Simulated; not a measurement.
# Lattice dynamics of Mo2NO2 monolayer, part 3 of 3

Wanted: phonon frequencies of Mo2NO2 monolayer and what follows from them.

DFT PBEsol, scalar-relativistic, plane waves, PAW.

So far, highest frequency on the path or at a solved wavevector (cm⁻¹): step 6 (the dispersion) 710.

## Step 7: Isotope substitution, element Mo, natural mass 95.95 amu (continued)

The same force constants with the mass of Mo changed from 95.950 to 99.907 u (phonopy, no LO-TO term). Both lists are sorted by frequency; levels can cross, so a row need not hold one and the same mode. Modes under 3 cm⁻¹ are left out. Isotope shifts, by row, the first 40 of 42 rows:

```
              q  rank  natural mass (cm⁻¹)  changed mass (cm⁻¹)
          0 0 0     4                148.4                145.6
          0 0 0     5                148.4                145.6
          0 0 0     6                285.8                  281
          0 0 0     7                  361                359.9
          0 0 0     8                  361                359.9
          0 0 0     9                393.4                392.9
          0 0 0    10                393.4                392.9
          0 0 0    11                479.8                478.4
          0 0 0    12                537.3                536.9
          0 0 0    13                542.6                540.9
          0 0 0    14                685.2                684.7
          0 0 0    15                685.2                684.7
     0 0.3333 0     1               -129.6               -127.5
     0 0.3333 0     2               -78.63               -77.51
     0 0.3333 0     3                116.3                114.2
     0 0.3333 0     4                174.8                171.5
     0 0.3333 0     5                190.9                187.5
     0 0.3333 0     6                246.4                242.1
     0 0.3333 0     7                373.1                  372
     0 0.3333 0     8                377.2                376.7
     0 0.3333 0     9                388.4                387.7
     0 0.3333 0    10                415.6                415.2
     0 0.3333 0    11                479.8                478.2
     0 0.3333 0    12                498.3                496.9
     0 0.3333 0    13                524.3                523.4
     0 0.3333 0    14                694.3                693.5
     0 0.3333 0    15                697.1                696.5
0.3333 0.3333 0     1                48.54                47.73
0.3333 0.3333 0     2                55.47                54.59
0.3333 0.3333 0     3                55.48                54.61
0.3333 0.3333 0     4                176.6                  173
0.3333 0.3333 0     5                176.6                  173
0.3333 0.3333 0     6                320.6                314.2
0.3333 0.3333 0     7                376.4                376.4
0.3333 0.3333 0     8                376.4                376.4
0.3333 0.3333 0     9                386.2                385.7
0.3333 0.3333 0    10                409.6                409.5
0.3333 0.3333 0    11                474.2                472.7
0.3333 0.3333 0    12                474.2                472.7
0.3333 0.3333 0    13                514.5                513.3
```

A mode of this element alone would shift by -2.00 %. The highest zone-centre frequency without the field goes from 685.2 to 684.7 cm⁻¹ (-0.1 %). The product of the frequency ratios over all optical modes at Γ is 0.930; the product rule, (m/m′)^(3k/2) (M′/M)^(3/2) with k = 2 such atoms and M the mass of the cell, gives 0.930.

## Step 8: Another isotope, element N, natural mass 14.007 amu

The same for N, from 14.01 to 15.00 u.

A mode of this element alone would shift by -3.37 %. The highest zone-centre frequency without the field goes from 685.2 to 663.7 cm⁻¹ (-3.1 %). The product of the frequency ratios over all optical modes at Γ is 0.908; the product rule, (m/m′)^(3k/2) (M′/M)^(3/2) with k = 1 such atoms and M the mass of the cell, gives 0.908.

## Step 9: Another isotope, element O, natural mass 15.999 amu

The same for O, from 16.00 to 18.00 u.

The same force constants with the mass of O changed from 15.999 to 17.999 u (phonopy, no LO-TO term). Both lists are sorted by frequency; levels can cross, so a row need not hold one and the same mode. Modes under 3 cm⁻¹ are left out. Isotope shifts, by row, the first 40 of 42 rows:

```
              q  rank  natural mass (cm⁻¹)  changed mass (cm⁻¹)
          0 0 0     4                148.4                147.7
          0 0 0     5                148.4                147.7
          0 0 0     6                285.8                282.7
          0 0 0     7                  361                343.7
          0 0 0     8                  361                343.7
          0 0 0     9                393.4                372.6
          0 0 0    10                393.4                372.6
          0 0 0    11                479.8                472.7
          0 0 0    12                537.3                517.1
          0 0 0    13                542.6                518.5
          0 0 0    14                685.2                684.2
          0 0 0    15                685.2                684.2
     0 0.3333 0     1               -129.6               -128.9
     0 0.3333 0     2               -78.63                  -78
     0 0.3333 0     3                116.3                115.7
     0 0.3333 0     4                174.8                174.2
     0 0.3333 0     5                190.9                189.8
     0 0.3333 0     6                246.4                244.4
     0 0.3333 0     7                373.1                356.1
     0 0.3333 0     8                377.2                357.1
     0 0.3333 0     9                388.4                368.4
     0 0.3333 0    10                415.6                393.7
     0 0.3333 0    11                479.8                457.5
     0 0.3333 0    12                498.3                475.3
     0 0.3333 0    13                524.3                518.6
     0 0.3333 0    14                694.3                693.4
     0 0.3333 0    15                697.1                695.4
0.3333 0.3333 0     1                48.54                 48.5
0.3333 0.3333 0     2                55.47                55.02
0.3333 0.3333 0     3                55.48                55.04
0.3333 0.3333 0     4                176.6                176.5
0.3333 0.3333 0     5                176.6                176.5
0.3333 0.3333 0     6                320.6                320.4
0.3333 0.3333 0     7                376.4                355.7
0.3333 0.3333 0     8                376.4                355.7
0.3333 0.3333 0     9                386.2                366.7
0.3333 0.3333 0    10                409.6                386.4
0.3333 0.3333 0    11                474.2                451.2
0.3333 0.3333 0    12                474.2                451.2
0.3333 0.3333 0    13                514.5                511.3
```

A mode of this element alone would shift by -5.72 %. The highest zone-centre frequency without the field goes from 685.2 to 684.2 cm⁻¹ (-0.1 %). The product of the frequency ratios over all optical modes at Γ is 0.720; the product rule, (m/m′)^(3k/2) (M′/M)^(3/2) with k = 2 such atoms and M the mass of the cell, gives 0.720.

## Step 10: Outcome

* space group after relaxation (within 0.01 Å): P-3m1
* area per atom: 1.69 Å²
* electronic character: no gap on this mesh
* highest optical mode at the zone centre (no LO-TO term): 685 cm⁻¹
* lowest optical zone-centre mode: 148 cm⁻¹
* lowest mode on the q mesh (acoustic modes at Γ apart): -130 cm⁻¹
* highest frequency on the path or at a solved wavevector: 710 cm⁻¹
* imaginary modes on the 3×3×1 q mesh: yes

**Reading.** Modes are clearly imaginary (beyond 10i cm⁻¹) at 1 of the 3 irreducible wavevectors, most at q = (0, 0.333, 0) (129.6i cm⁻¹), so this structure is not a minimum of the energy. The optical modes at Γ span 148 to 685 cm⁻¹. The highest mode in this list at Γ, 685.2 cm⁻¹, is mostly motion of N (94 % of the kinetic energy). With no gap, or one that is small against the smearing, the frequencies hang on the k mesh and the smearing, most of all near Kohn anomalies. The phonon runs are without spin polarisation, although the cell has an odd electron count. In a sheet or slab the interpolated bending branch near Γ is rough, since the rotational sum rule isn't imposed. The starting cell was built on a prototype and not taken from a measurement. These are harmonic frequencies at zero temperature: anharmonic shifts, linewidths and thermal expansion are left out.

Measured cost of this study's runs, whether or not they are used above (PBEsol, Mo2NO2, cutoff 420 eV), all on 8 threads of Arm Neoverse V2, shared host:

| run | atoms | k-mesh | q-mesh | runs | wall time |
| --- | --- | --- | --- | --- | --- |
| SCF | 5 | 9×9×1 | – | 1 | 1.1 s |
| cell relaxation | 5 | 9×9×1 | – | 1 | 12 s |
| cell relaxation | 5 | 15×15×1 | – | 1 | 10 s |
| cell relaxation | 5 | 18×18×1 | – | 1 | 23 s |
| DFPT phonons | 5 | 18×18×1 | – | 1 | 2.6 min |
| DFPT phonons | 5 | 18×18×1 | 3×3×1 | 1 | 9.7 min |
| SCF | 15 | 12×12×1 | – | 12 | 19 to 65 s each |

[Logs are printed without paths, hosts, clocks, repeated set-up lines and the standing remarks that a program may print on its own settings, such as how far it seeks lower states.]

[Hosts, paths, dates, database ids (printed as entryN), source tags and the programs' standing remarks are cut or masked in the printed files.]
